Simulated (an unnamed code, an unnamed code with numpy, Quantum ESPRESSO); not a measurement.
# CsCuCl2 (invented, started as alpha-NaFeO2): band edges in two programs, part 4 of 4

How far can the band-edge numbers of CsCuCl2 (invented, started as alpha-NaFeO2) be trusted? Compute them twice, with different programs.

Quantum ESPRESSO 7.5 and the unnamed code; DFT PBE, scalar-relativistic, plane waves, GBRV ultrasoft pseudopotentials (the session's first sound run).

So far, gap on the ground-state mesh (eV): step 2 (ground state, Quantum ESPRESSO) 1.26; step 7 (bands over the whole zone, the unnamed code, PBE) 1.25.

## (8) Effective masses, the unnamed code

Level of this step: DFT PBE, scalar-relativistic, plane waves, PAW; PAW set soft_1 (unnamed code).

The input, input.yaml:

```yaml
crystal:
  lattice:
    - [2.0645965032, 1.1919953469, 7.234960367]
    - [-2.0645965032, 1.1919953469, 7.234960367]
    - [0.0, -2.3839906938, 7.234960367]
  atoms:
    - { symbol: Cs, position: [0.0, 0.0, 0.0] }
    - { symbol: Cu, position: [0.5, 0.5, 0.5] }
    - { symbol: Cl, position: [0.2237176863, 0.2237176863, 0.2237176863] }
    - { symbol: Cl, position: [0.7762823137, 0.7762823137, 0.7762823137] }
kpoints:
  mp_grid: { grid: [9, 9, 9] }
hamiltonian:
  xc: pbe
  pseudopotentials: { kind: paw, paw: { folder: soft_1 } }
scf:
  occupations: { method: gaussian, width: 0.01 }
  n_extra_bands: 10
output:
  eigenvalues: true
  eigenstates:
    kpoints:
      - [0.0, 0.0, 0.0]
      - [0.002628726, -0.002628726, 0.0]
      - [0.001517696, 0.001517696, -0.003035391]
      - [0.009211838, 0.009211838, 0.009211838]
      - [0.002931963, -0.000785617, -0.002146346]
      - [0.000785617, -0.002931963, 0.002146346]
      - [0.008372543, 0.004654963, 0.006513753]
      - [-0.004654963, -0.008372543, -0.006513753]
      [... 151 more points cut here ...]
checkpoint:
  read: start.run
  write: ck
  compress: false
  write_wavefunctions: false
  write_every: 100000
```

The run is started by

```
$ dft run input.yaml --threads 4 --pin off --max-ram 9216MiB --backend cpu --events-out ev --progress --plain --runs-dir out
```

Numbers of over 12 decimals in the logs are rounded to 6 here.

What it wrote:

```text
[...]
Crystal: 4 atoms, lattice volume = 106.831 Å³
Basis set: ecut = 420 eV, 2041 PW (Γ), FFT grids on a1−a3, a2−a3, a3
Bands: 31, of which v1, the nominal top of the filled ones, is band 21 counted from 1 (20 counted from 0)
Symmetry: 12 space group operations
[...]
k-points: 85 of 729
[...]
--- Band table (eV; the first three rows and the last of 85) ---
  k-point 0: bands = [... 17 lower, 5.7433, 5.8160, 6.4381, 6.4381, 7.7348, 9.3908, 10.4480, 11.2223, ... 6 higher]
  k-point 1: bands = [... 17 lower, 5.7793, 5.8464, 6.3978, 6.4214, 8.1345, 9.5880, 10.3381, 11.3505, ... 6 higher]
  k-point 2: bands = [... 17 lower, 5.8456, 5.8764, 6.2851, 6.3950, 8.8869, 9.6234, 10.4969, 11.8038, ... 6 higher]
  k-point 84: bands = [... 17 lower, 5.7805, 5.8434, 6.3803, 6.4445, 8.8187, 9.1150, 10.1708, 10.9327, ... 6 higher]
[key lines of the parts left out:]
SCF converged after 3 iterations
Free energy (F): -14458.886003 eV
Fermi energy:    7.107777 eV
```

Elapsed: 7.6 s, on 4 threads of Arm Neoverse V1, shared host; peak memory 0.54 GiB; 29 s of CPU time.

This step gave:

| Quantity | Value |
| --- | --- |
| gap | 1.253 eV |
| least direct gap at the extrema | 1.297 eV |

Principal masses from central differences at 0.008 and 0.03 1/Å; none where several bands meet, where no mass tensor could be fitted or where the gap at the point is too small for a parabola. Band extrema:

```csv
band,point,k1,k2,k3,valleys in the zone,degeneracy,E - E_VBM (eV),direct gap there (eV),m1 (m_e),m2 (m_e),m3 (m_e),DOS mass of one valley (m_e),conductivity mass (m_e),non-parabolicity (1/eV)
conduction,Γ,0,0,0,1,1,1.253,1.297,0.335,0.335,0.41,0.358,0.357,-
valence,T,-0.5,-0.5,-0.5,1,2,0,2.297,-,-,-,-,-,-
valence,L,0,0,-0.5,3,1,-0.066,2.477,1.52,4.49,19.9,5.14,3.23,-
```

Cartesian directions of the cell. Directional masses, by row:

```csv
band,point,branch from the edge,offset from the edge (eV),m along 100 (m_e),m along 010 (m_e),m along 001 (m_e),m along 110 (m_e),m along 101 (m_e),m along 011 (m_e),m along 111 (m_e)
conduction,Γ,1,0,0.335,0.335,0.41,0.335,0.368,0.368,0.357
valence,T,1,0,3.68,3.68,6.73,3.69,5.67,3.17,6.67
valence,T,2,0,1.13,1.13,6.73,1.13,1.82,2.44,1.39
valence,L,1,0,1.53,9.42,6.01,2.6,2.43,4.58,2.76
```

The refined gap is 1.253 eV, within a few meV of the value on the ground-state mesh. Spin–orbit coupling is left out, and with these heavy atoms it can move the edges and change the masses.

## (9) Transport from the interpolated bands, the unnamed code

This step: DFT PBE, scalar-relativistic, plane waves, PAW; PAW set soft_1 (unnamed code with numpy post-processing).

This step gave:

```yaml
hole_density_of_states_mass_at_300_k: 9.74 m_e, all valleys
electron_density_of_states_mass_at_300_k: 0.367 m_e, all valleys; rough where light
gap_used: 1.253 eV
```

Mean of the diagonal. Table of Seebeck coefficient by n-type doping:

```csv
n-type doping (cm^-3),300 K (μV/K),600 K (μV/K),900 K (μV/K)
1.0e17,-562,-652,-630
1.0e18,-364,-454,-505
3.0e18,-272,-360,-413
1.0e19,-178,-260,-311
3.0e19,-105,-174,-222
1.0e20,-51,-96.9,-134
3.0e20,-25.3,-50.7,-74.8
1.0e21,-11.9,-23.4,-35.2
```

Mean of the diagonal. Seebeck coefficient against p-type doping:

```csv
p-type doping (cm^-3),300 K (μV/K),600 K (μV/K),900 K (μV/K)
1.0e17,977,1044,-635
1.0e18,778,862,56.4
3.0e18,684,768,607
1.0e19,580,664,667
3.0e19,486,570,589
1.0e20,384,466,488
3.0e20,293,372,393
1.0e21,202,269,288
```

The hot, lightly doped rows show conduction by both carriers. Its onset is set by the gap, which a semilocal level does not get right.

Settings: bands on 12×12×12 points, 1082 star functions (5 a point), sums on 88×88×88; no shift of the gap.

The thermal density-of-states mass of electrons, 0.37 mₑ, agrees with 0.36 mₑ from the curvature and the valley count.

## (10) Zone-centre phonons and dielectric response, the unnamed code

Polar scattering is set by the two dielectric constants and the longitudinal optical modes, which linear response at the zone centre gives.

This step: DFT PBE, scalar-relativistic, plane waves, PAW; PAW set soft_1 (unnamed code).

input.yaml, the sections that differ from step 8:

```yaml
scf:
  occupations: { method: fixed }
output:
  eigenvalues: true
phonons:
  method: dfpt
  dielectric: true
  rigid_motions: translations
# crystal, kpoints, hamiltonian: as in step 8
# checkpoint: removed
```

What it wrote:

```text
[...]
Crystal: 4 atoms, lattice volume = 106.831 Å³
Basis set: ecut = 420 eV, 2041 PW (Γ), exchange–correlation on 108×108×108 points (8 copies of the dense FFT grid, shifted against one another)
Bands: 26, of which v1, the nominal top of the filled ones, is band 21 counted from 1 (20 counted from 0)
Symmetry: 12 space group operations
k-points: 205 of 729 (irreducible under 2 space group operations, time reversal used)
[...]
SCF iter   1: F=—  HF=-14461.157023 eV  |F-HF|=—  |Δ(HF+E_count)|=         —  Δρ=6.39e-2  dr2=8.11e0  ethr=3.10e-3  ⟨swp⟩=4.5  Hψ=21289  notcnv=0  defer=559
[...]
SCF iter  14: F=-14458.885992 eV  HF=-14458.885992 eV  |F-HF|=4.00e-11  |Δ(HF+E_count)|=  9.35e-10  Δρ=1.54e-7  dr2=5.11e-11  ethr=1.00e-12  ⟨swp⟩=13.7  Hψ=40858  notcnv=0
SCF 1 converged in 14 iterations: F = -14458.885992 eV  dr2 = 5.11e-11
[...]
DFPT response loops at Γ: preconditioner auto → Resta (q_TF=auto, 2.335 Å⁻¹)  ε∞=6.9 (no band partly filled); β = 1.00, the filter's whole step (`scf.mixing.beta` (0.50) is not read by the response loops at its default; to damp them type it under 1.00, their step now; it binds the ground state too); Broyden in place of MSR1
── the response to a field inside a basis, on 10×10×10 k-points: an SCF that follows is theirs, and a resumed run solves both again ──
Bands: 22, of which v1, the nominal top of the filled ones, is band 21 counted from 1 (20 counted from 0)
k-points: 110 of 1000
[...]
Eigensolver: Dense (110 Hₖ)
SCF iter   1: F=—  HF=-14458.877235 eV  |F-HF|=—  |Δ(HF+E_count)|=         —  Δρ=2.22e-4  dr2=1.52e-5  ethr=1.00e-1
[...]
SCF iter   5: F=-14458.877236 eV  HF=-14458.877236 eV  |F-HF|=1.76e-8  |Δ(HF+E_count)|=   8.69e-7  Δρ=5.63e-6  dr2=1.22e-8  ethr=2.71e-10
SCF 1 converged in 5 iterations: F = -14458.877236 eV  dr2 = 1.22e-8
[...]
SCF converged after 14 iterations
Free energy (F): -14458.885992 eV
[...]
Internal energy: -14458.885992 eV  (E = F + TS)
E sigma→0 (E₀):  -14458.885992 eV
Fermi energy:    6.480663 eV
[...]
--- Band table (eV; the first three rows and the last of 205) ---
  k-point 0: bands = [... 17 lower, 5.7433, 5.8159, 6.4381, 6.4381, 7.7347, 9.3908, 10.4480, 11.2223, ... 1 higher]
  k-point 1: bands = [... 17 lower, 5.7793, 5.8464, 6.3978, 6.4214, 8.1345, 9.5880, 10.3380, 11.3505, ... 1 higher]
  k-point 2: bands = [... 17 lower, 5.8455, 5.8764, 6.2851, 6.3950, 8.8869, 9.6234, 10.4969, 11.8038, ... 1 higher]
  k-point 204: bands = [... 17 lower, 5.7805, 5.8433, 6.3803, 6.4444, 8.8187, 9.1150, 10.1708, 10.9327, ... 1 higher]
--- Phonons (Γ-DFPT): 6 representative perturbations + reference, on 205 of 729 k-points (Σ response iterations 22) ---
  k mesh reduced under 2 symmetry operations, with k and −k counted as one. Each operation leaves every solved perturbation unchanged. A smaller set is not considered because the run solves the response to a homogeneous field
  ASR residual: 5.344e-5 → 0.000e0 eV/Å²; symmetrization residual: 2.481e-6 eV/Å²
  ASR residual per site (eV/Å²): 4.99e-5 3.86e-5 5.34e-5 5.34e-5
  Γ frequencies (cm⁻¹): -75.80 -75.80 0.00 0.00 0.00 36.34 67.08 67.08 75.56 75.56 106.57 197.81
  ε∞ (high-frequency dielectric tensor):
        3.858821     0.000000     0.000000
        0.000000     3.858821     0.000000
        0.000000     0.000000     3.630348
  softest optical mode at Γ: -75.80 cm⁻¹; the repairs (sum rule, projections) moved no ω² at Γ by more than (0.80 cm⁻¹)²
  Born effective charges Z* (e; rows j = field, columns β = displacement):
    site 0:
         1.15174    0.00000    0.00000
         0.00000    1.15174    0.00000
         0.00000    0.00000    1.93430
    site 1:
         1.54993    0.00000    0.00000
         0.00000    1.54993    0.00000
         0.00000    0.00000    0.74275
    site 2:
        -1.35083   -0.00000   -0.00000
        -0.00000   -1.35083   -0.00000
        -0.00000   -0.00000   -1.33853
    site 3:
        -1.35083   -0.00000   -0.00000
        -0.00000   -1.35083   -0.00000
        -0.00000   -0.00000   -1.33853
  Z* charge neutrality: 1.127e-3 e pre-enforcement
  solved inside a basis spanned on kpoints, on 10×10×10 k-points, its susceptibility summed on 14×14×14: ε∞ is read to err by 8.6e-3, Z* by 2.0e-2 e (field_mesh: kpoints solves on kpoints); Z* is corrected for what the basis lacks
  optical modes at Γ without the LO–TO term, one row a degenerate level:
      ω (cm⁻¹)  modes    IR ((D/Å)²/amu)
        -75.80      2             4.3539
         36.34      1             1.0476
         67.08      2             0.0000
         75.56      2             2.6011
        106.57      1             2.1342
        197.81      1             0.0000
  optical modes at Γ + LO–TO along q̂ = [1.0000, 0.0000, 0.0000]:
      ω (cm⁻¹)  modes    IR ((D/Å)²/amu)
        -75.80      1             2.1770
        -19.75      1             0.3370
         36.34      1             1.0476
         67.08      2             0.0000
         75.56      1             1.3006
        106.57      1             2.1342
        135.45      1             3.1405
        197.81      1             0.0000
  optical modes at Γ + LO–TO along q̂ = [0.0000, 1.0000, 0.0000]:
      ω (cm⁻¹)  modes    IR ((D/Å)²/amu)
        -75.80      1             2.1770
        -19.75      1             0.3370
         36.34      1             1.0476
         67.08      2             0.0000
         75.56      1             1.3006
        106.57      1             2.1342
        135.45      1             3.1405
        197.81      1             0.0000
  optical modes at Γ + LO–TO along q̂ = [0.0000, 0.0000, 1.0000]:
      ω (cm⁻¹)  modes    IR ((D/Å)²/amu)
        -75.80      2             4.3539
         60.09      1             0.1405
         67.08      2             0.0000
         75.56      2             2.6011
        162.98      1             3.0412
        197.81      1             0.0000
```

The job ended after 6.1 min (4 threads; peak memory 2.8 GiB).

Numbers from this step:

```
VBM k           : 0.4444, 0.4444, 0.4444
CBM k           : 0, 0, 0
ε static absent : unstable_at_gamma
point group     : -3m
```

ε∞:

```
3.86 0.00 0.00
0.00 3.86 0.00
0.00 0.00 3.63
```

Born charge (rows field, columns displacement) (e), principal values of the symmetric part by kind of site:

```csv
atom,atoms with these values,low,middle,high,mean
Cs1,1,1.15,1.15,1.93,1.41
Cu2,1,0.74,1.55,1.55,1.28
Cl3,2,-1.35,-1.35,-1.34,-1.35
```

In full for Cu2:

```
1.55 0.00 0.00
0.00 1.55 0.00
0.00 0.00 0.74
```

Transverse modes. Lines of the infrared spectrum (strongest = 100):

```csv
position (cm⁻¹),label,"IR intensity ((D/A)^2/amu), degenerate modes summed, relative"
-76,Eu,100
36,A2u,24
67,Eg,0.0
76,Eu,60
107,A2u,49
198,A1g,0.0
```

The principal values of the ε∞ are 3.63, 3.86 and 3.86. Mean Born charge (rows field, columns displacement): Cs1 1.41, Cu2 1.28, Cl3 -1.35 e.

## (11) What came out

```yaml
gap: 1.26 (Quantum ESPRESSO), 1.25 (unnamed code) eV
electron_conductivity_mass: 0.357 (Quantum ESPRESSO), 0.357 (unnamed code) mₑ
seebeck_n_type_1e19_cm_minus3_300_k: -178 (Quantum ESPRESSO), -178 (unnamed code) µV/K
seebeck_p_type_1e19_cm_minus3_300_k: 586 (Quantum ESPRESSO), 580 (unnamed code) µV/K
```

What this shows: The gaps differ by 9 meV. Among the quantities of the table that exceed 0.2 in their units, and the masses, the largest relative difference is in the Seebeck, p-type 1e19 cm⁻³, 300 K (1.0 %), and the median over these 4 is 0.4 %. The programs use different potentials, which explains part of the differences. The runs shown took, of CPU time, 25 min in the unnamed code, on shared hosts. The structure was relaxed in Quantum ESPRESSO beforehand. The strained runs behind the potentials are not shown. Semilocal functionals usually give gaps that are too small, and light masses that are too light along with them. Spin–orbit coupling is left out, which can shift and split bands of the heavier elements. The structure was built on a prototype and is not known to exist; its stability against other structures was not tested. The strained cells run in the unnamed code gave a negative elastic constant or turned metallic, so no strain derivatives are taken from them. A zone-centre mode is imaginary: this structure is unstable and would distort. An elastic constant combination is negative: this structure is mechanically unstable. Below cubic symmetry pressure strains the axes unequally, so the pressure coefficient is built from the potentials along the axes and differs from −a/B.

[Launcher and loader lines and one remark on files are left out of these logs.]

[Logs are printed without paths, hosts, clocks, repeated set-up lines and the standing remarks that a program may print on its own settings, such as how far it seeks lower states.]

[Hosts, paths, dates, database ids (printed as entryN), source tags and the programs' standing remarks are cut or masked in the printed files.]
